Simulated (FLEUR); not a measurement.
**GaFe3: parallel and opposed starts**

A self-consistent run ends on one state, which hangs on the start. Several orders of GaFe3 are started in FLEUR and their energies compared.

Method: LDA (VWN); all-electron FLAPW, Dirac cores, scalar-relativistic bands, in FLEUR MaX-R8.1.

**1. The starting structure**

Symmetry: Fm-3m, No. 225, cubic system. The conventional cell has a = 5.783 Å, b = 5.783 Å, c = 5.783 Å, α = 90.00°, β = 90.00°, γ = 90.00°. Nearest to Ga lie 8 Fe at 2.50 Å. Nearest to Fe lie 8 Fe at 2.50 Å. Nearest to Fe lie 4 Ga at 2.50 Å and 4 Fe at 2.50 Å. Farther neighbours are not listed.

As a file:

```cif
data_structure
_symmetry_space_group_name_H-M 'Fm-3m'
_symmetry_Int_Tables_number 225
_cell_length_a 5.7832
_cell_length_b 5.7832
_cell_length_c 5.7832
_cell_angle_alpha 90.000
_cell_angle_beta 90.000
_cell_angle_gamma 90.000
_cell_volume 193.42
loop_
_atom_site_label
_atom_site_type_symbol
_atom_site_symmetry_multiplicity
_atom_site_Wyckoff_symbol
_atom_site_fract_x
_atom_site_fract_y
_atom_site_fract_z
_atom_site_occupancy
Ga1 Ga 4 a 0.00000 0.00000 0.00000 1
Fe1 Fe 4 b 0.50000 0.00000 0.00000 1
Fe2 Fe 8 c 0.25000 0.25000 0.75000 1
```

The cell comes from a database of computed structures and need not be the stable phase.

**2. Run 1 (ferro +++)**

The parallel start comes first: it shows whether parallel moments hold.

inpgen writes inp.xml from crystal.txt; cutoffs, mixing, functional, smearing and local orbitals are then set in the file. The k list default-1 (kpts.xml, not shown) is a Γ-centred 8×8×8 mesh; where the ranks do not divide the number of points, some are split in two of half the weight.

File inp.xml:

```
<?xml version="1.0" encoding="UTF-8" standalone="no"?>
<fleurInput fleurInputVersion="0.39">
   <comment>
      GaFe3
   </comment>
   <calculationSetup>
      <cutoffs Kmax="3.6" Gmax="10.8" GmaxXC="10.8" numbands="0"/>
      <scfLoop itmax="90" minDistance="0.00002" maxIterBroyd="15" imix="Anderson" alpha="0.05" precondParam="0.0" spinf="2.0" sdNocoIR="T"/>
      <coreElectrons ctail="T" frcor="F" kcrel="0" coretail_lmax="0"/>
      <xcFunctional name="vwn" relativisticCorrections="F"/>
      <magnetism jspins="2"/>
      <soc l_soc="F" theta="0.0" phi="0.0" spav="F"/>
      <expertModes spex="0" secvar="F"/>
      <geometryOptimization l_f="F" forcealpha="1.0" forcemix="BFGS" epsdisp="0.00001" epsforce="0.00001"/>
      <ldaU l_linMix="F" mixParam="0.05" spinf="1.0"/>
   </calculationSetup>
   <cell>
      <bzIntegration valenceElectrons="61.0" mode="hist" fermiSmearingEnergy="0.00110248">
         <kPointListSelection listName="default-1"/>
         <xi:include xmlns:xi="http://www.w3.org/2001/XInclude" href="kpts.xml"> </xi:include>
      </bzIntegration>
      <xi:include xmlns:xi="http://www.w3.org/2001/XInclude" href="sym.xml"> </xi:include>
      <bulkLattice scale="1.0">
         <bravaisMatrix>
            <row-1>    0.0000000000000000     5.4643207235366118     5.4643207235366118</row-1>
            <row-2>    5.4643207235366118     0.0000000000000000     5.4643207235366118</row-2>
            <row-3>    5.4643207235366118     5.4643207235366118     0.0000000000000000</row-3>
         </bravaisMatrix>
      </bulkLattice>
   </cell>
   <atomSpecies>
      <species name="Gallium (Ga)" element="Ga" atomicNumber="31">
         <mtSphere radius="2.31" gridPoints="763" logIncrement="0.016"/>
         <atomicCutoffs lmax="8" lnonsphr="6"/>
         <electronConfig flipSpins="F">
            <coreConfig>(1s1/2) (2s1/2) (2p1/2) (2p3/2) (3s1/2) (3p1/2) (3p3/2)</coreConfig>
            <valenceConfig>(4s1/2) (3d3/2) (3d5/2) (4p1/2) (4p3/2)</valenceConfig>
            <stateOccupation state="(4p1/2)" spinUp="0.166667" spinDown="0.166667"/>
            <stateOccupation state="(4p3/2)" spinUp="0.333333" spinDown="0.333333"/>
         </electronConfig>
         <energyParameters s="4" p="4" d="3" f="4"/>
      </species>
      <species name="Iron (Fe) 2.800" element="Fe" atomicNumber="26">
         <mtSphere radius="2.31" gridPoints="763" logIncrement="0.016"/>
         <atomicCutoffs lmax="8" lnonsphr="6"/>
         <electronConfig flipSpins="F">
            <coreConfig>(1s1/2) (2s1/2) (2p1/2) (2p3/2)</coreConfig>
            <valenceConfig>(3s1/2) (3p1/2) (3p3/2) (4s1/2) (3d3/2) (3d5/2)</valenceConfig>
            <stateOccupation state="(3d3/2)" spinUp="1.4" spinDown="1.0"/>
            <stateOccupation state="(3d5/2)" spinUp="3.0" spinDown="0.6"/>
         </electronConfig>
         <energyParameters s="4" p="4" d="3" f="4"/>
         <lo type="SCLO" l="0" n="3" eDeriv="0"/>
         <lo type="SCLO" l="1" n="3" eDeriv="0"/>
      </species>
   </atomSpecies>
   <atomGroups>
      <atomGroup species="Gallium (Ga)">
         <relPos label="                   1">.0000000000 .0000000000 .0000000000</relPos>
         <force calculate="T" relaxXYZ="TTT"/>
      </atomGroup>
      <atomGroup species="Iron (Fe) 2.800">
         <relPos label="                   2">1.000/2.000 1.000/2.000 1.000/2.000</relPos>
         <force calculate="T" relaxXYZ="TTT"/>
      </atomGroup>
      <atomGroup species="Iron (Fe) 2.800">
         <relPos label="                   3">-1.000/4.000 -1.000/4.000 -1.000/4.000</relPos>
         <relPos label="                   4">1.000/4.000 1.000/4.000 1.000/4.000</relPos>
         <force calculate="T" relaxXYZ="TTT"/>
      </atomGroup>
   </atomGroups>
   <output dos="F" band="F" slice="F">
      <bandDOS minEnergy="-.5*Htr" maxEnergy="0.5*Htr" sigma="0.015" storeEVData="T"/>
      <plotting iplot="0" polar="F">
         <plot TwoD="T" vec1="  1.0  0.0  0.0" vec2="  0.0  1.0  0.0" vec3="  0.0  0.0  1.0" zero="  0.0  0.0  0.0" file="plot"/>
      </plotting>
      <moessbauerParams electricFieldGradient="F" isomerShift="F" coreHyperfine="F" valenceHyperfine="F"/>
   </output>
</fleurInput>
```

File crystal.txt:

```
GaFe3
&input film=F cartesian=F /
0.00000000000  2.89159400000  2.89159400000
2.89159400000  0.00000000000  2.89159400000
2.89159400000  2.89159400000  0.00000000000
1.8897261246
1.0 1.0 1.0

4
31 0.00000000000  0.00000000000  0.00000000000
26 0.50000000000  0.50000000000  0.50000000000 : 2.800
26 0.75000000000  0.75000000000  0.75000000000 : 2.800
26 0.25000000000  0.25000000000  0.25000000000 : 2.800

&kpt div1=8 div2=8 div3=8 gamma=T /
```

Started as:

```bash
$ OMP_NUM_THREADS=1 inpgen -f crystal.txt > inpgen.log  # inp.xml is then edited as shown
$ OMP_NUM_THREADS=1 mpirun -n 4 fleur_MPI > fleur.log
```

Output:

```text
Welcome to FLEUR        (www.flapw.de)
      MaX-Release 8.1          (www.max-centre.eu)

 ========== k-point set info ==========
 Selected k-point list: default-1
 k-point list type: mesh
 0 x 0 x 0
 Number of k points: 32

 ------------Calculation Setup---------------------------
 Number of MPI-tasks      :            4
 Number of PE/node        :            4
 Number of OMP-threads    :            1
 k-points in parallel     :            4
 pe's per k-point         :            1
 No of k-point loops      :            8
 Eigenvalue solver        :       lapack
 Number of basis functions:          297
 Approximate size of matrices (H+S) per k-point:         0.001 GB
 --------------------------------------------------------
 Iteration:     1   Distance:      12.34722086 me/bohr^3
 Iteration:     2   Distance:      12.03549777 me/bohr^3
 Iteration:     3   Distance:      10.06549448 me/bohr^3
 Iteration:     4   Distance:       8.27981784 me/bohr^3
 Iteration:     5   Distance:       4.54914747 me/bohr^3
 Iteration:     6   Distance:       2.91538111 me/bohr^3
 Iteration:     7   Distance:       2.42211332 me/bohr^3
 Iteration:     8   Distance:       2.34263942 me/bohr^3
 Iteration:     9   Distance:       1.55975713 me/bohr^3
 Iteration:    10   Distance:       1.81846341 me/bohr^3
 Iteration:    11   Distance:       0.86228426 me/bohr^3
 Iteration:    12   Distance:       0.59876491 me/bohr^3
 Iteration:    13   Distance:       0.25683563 me/bohr^3
 Iteration:    14   Distance:       0.18928669 me/bohr^3
 Iteration:    15   Distance:       0.07086010 me/bohr^3
 Iteration:    16   Distance:       0.06789758 me/bohr^3
 Iteration:    17   Distance:       0.04305155 me/bohr^3
 Iteration:    18   Distance:       0.01444898 me/bohr^3
 Iteration:    19   Distance:       0.01019488 me/bohr^3
 Iteration:    20   Distance:       0.00543611 me/bohr^3
 Iteration:    21   Distance:       0.00379121 me/bohr^3
 Iteration:    22   Distance:       0.00415966 me/bohr^3
 Iteration:    23   Distance:       0.00104496 me/bohr^3
 Iteration:    24   Distance:       0.00063650 me/bohr^3
 Iteration:    25   Distance:       0.00020704 me/bohr^3
 Iteration:    26   Distance:       0.00002642 me/bohr^3
 Iteration:    27   Distance:       0.00004435 me/bohr^3
 Iteration:    28   Distance:       0.00000517 me/bohr^3

 ********************************************************************
 Run finished successfully
 Stop message:
   all done
 ********************************************************************

--- out.xml (last complete iteration) ---
<iteration numberForCurrentRun="   28" overallNumber="   28">
         [... left out ...]
         <bandgap value="0.0278594494" units="eV"/>
         <sumValenceSingleParticleEnergies value="-40.6118188091" units="Htr"/>
         <FermiEnergy value="0.3429459235" units="Htr"/>
         <valenceDensity>
            <mtCharges spin="1">
               <mtCharge atomType="1" total="5.8156700" s="0.4143511" p="0.4046439" d="4.9765702" f="0.0154448"/>
               <mtCharge atomType="2" total="8.6861347" s="1.1928977" p="3.1726494" d="4.3019845" f="0.0144317"/>
               <mtCharge atomType="3" total="8.4258726" s="1.1721245" p="3.1747811" d="4.0644618" f="0.0111462"/>
            </mtCharges>
            <mtCharges spin="2">
               <mtCharge atomType="1" total="5.8874121" s="0.4227284" p="0.4758641" d="4.9729980" f="0.0128839"/>
               <mtCharge atomType="2" total="6.2386115" s="1.1984126" p="3.1936274" d="1.8328001" f="0.0113411"/>
               <mtCharge atomType="3" total="6.5436320" s="1.1755488" p="3.1945412" d="2.1621474" f="0.0091841"/>
            </mtCharges>
            <spinDependentCharge spin="1" total="33.5182578" interstitial="2.1647079" mtSpheres="31.3535500"/>
            <spinDependentCharge spin="2" total="27.4817422" interstitial="2.2684546" mtSpheres="25.2132875"/>
            <totalCharge value="61.0000000000"/>
         </valenceDensity>
         [... left out ...]
         <allElectronCharges>
            <spinDependentCharge spin="1" total="57.5182578" interstitial="2.1652927" mtSpheres="55.3529652"/>
            <spinDependentCharge spin="2" total="51.4817421" interstitial="2.2690422" mtSpheres="49.2127000"/>
            <totalCharge value="108.9999999883"/>
         </allElectronCharges>
         <magneticMomentsInMTSpheres units="muBohr">
            <globalMagMoment atomType="1" vec="0.00000   0.00000  -0.07174"/>
            <localMagMoment atomType="1" vec="0.00000   0.00000  -0.07174"/>
            <globalMagMoment atomType="2" vec="0.00000   0.00000   2.44752"/>
            <localMagMoment atomType="2" vec="0.00000   0.00000   2.44752"/>
            <globalMagMoment atomType="3" vec="0.00000   0.00000   1.88224"/>
            <localMagMoment atomType="3" vec="0.00000   0.00000   1.88224"/>
         </magneticMomentsInMTSpheres>
         <moessbauerParams unitsHFF="kG" unitsIS="e/bohr^3" unitsEFG="Htr/bohr^2">
         </moessbauerParams>
         <totalEnergy value="    -5753.1254658762" units="Htr">
            <sumOfEigenvalues value="    -3311.6572199675">
               <coreElectrons value="-3271.0454011584"/>
               <valenceElectrons value="-40.6118188091"/>
            </sumOfEigenvalues>
            <densityCoulombPotentialIntegral value="-8842.6120365238"/>
            <densityEffectivePotentialIntegral value="-9152.3463895442"/>
            <chargeDenXCDenIntegral value="-233.9651331107"/>
            <FockExchangeEnergyValence value="0.0000000000"/>
            <FockExchangeEnergyCore value="0.0000000000"/>
            <atomTypeDependentContributions atomType="1">
               <electronNucleiInteractionDifferentMTs value="2338.0367697579"/>
               <MadelungTerm value="-13.3627688708"/>
            </atomTypeDependentContributions>
            <atomTypeDependentContributions atomType="2">
               <electronNucleiInteractionDifferentMTs value="1518.6855293098"/>
               <MadelungTerm value="-10.3340214233"/>
            </atomTypeDependentContributions>
            <atomTypeDependentContributions atomType="3">
               <electronNucleiInteractionDifferentMTs value="3038.0713639449"/>
               <MadelungTerm value="-20.0530307737"/>
            </atomTypeDependentContributions>
            <tkbTimesEntropy value="0.0003425226"/>
            <freeEnergy value="-5753.1258083988"/>
            <extrapolationTo0K value="-5753.1256371375"/>
         </totalEnergy>
         <densityConvergence units="me/bohr^3">
            <chargeDensity spin="1" distance="0.0000036497"/>
            <chargeDensity spin="2" distance="0.0000036519"/>
            <overallChargeDensity distance="0.0000051702"/>
            <spinDensity distance="0.0000051558"/>
         </densityConvergence>
      </iteration>
```

The job ended after 16 s (4 MPI ranks of Intel Xeon 6975P-C (Granite Rapids), shared host; peak memory 0.23 GiB; 62 s of CPU time).

Spin moment in the muffin-tin sphere by atom:

```csv
atom,spin moment in the muffin-tin sphere (μB)
Ga1,-0.07
Fe2,2.45
Fe3,1.88
Fe4,1.88
```

This step gave:

* free energy: -156550.5285 eV
* program's band gap on this mesh (in a metal only a level spacing): 0.02786 eV
* magnetization: 6.037 μB
* final state: ferromagnetic, with opposed induced moments

After 28 cycles the largest moment stands at 2.45 μB.

(Part 1 of 3 ends here.)

[Logs and program files are shortened in this print: banners, set-up blocks, solver, clock and traceback lines can be left out without a mark of their own.]

[Logs are printed without paths, hosts, clocks, repeated set-up lines and the standing remarks that a program may print on its own settings, such as how far it seeks lower states.]

[Hosts, paths, dates, database ids (printed as entryN), source tags and the programs' standing remarks are cut or masked in the printed files.]

[Where a cell is said to come from a database of computed structures, the database is the Materials Project.]
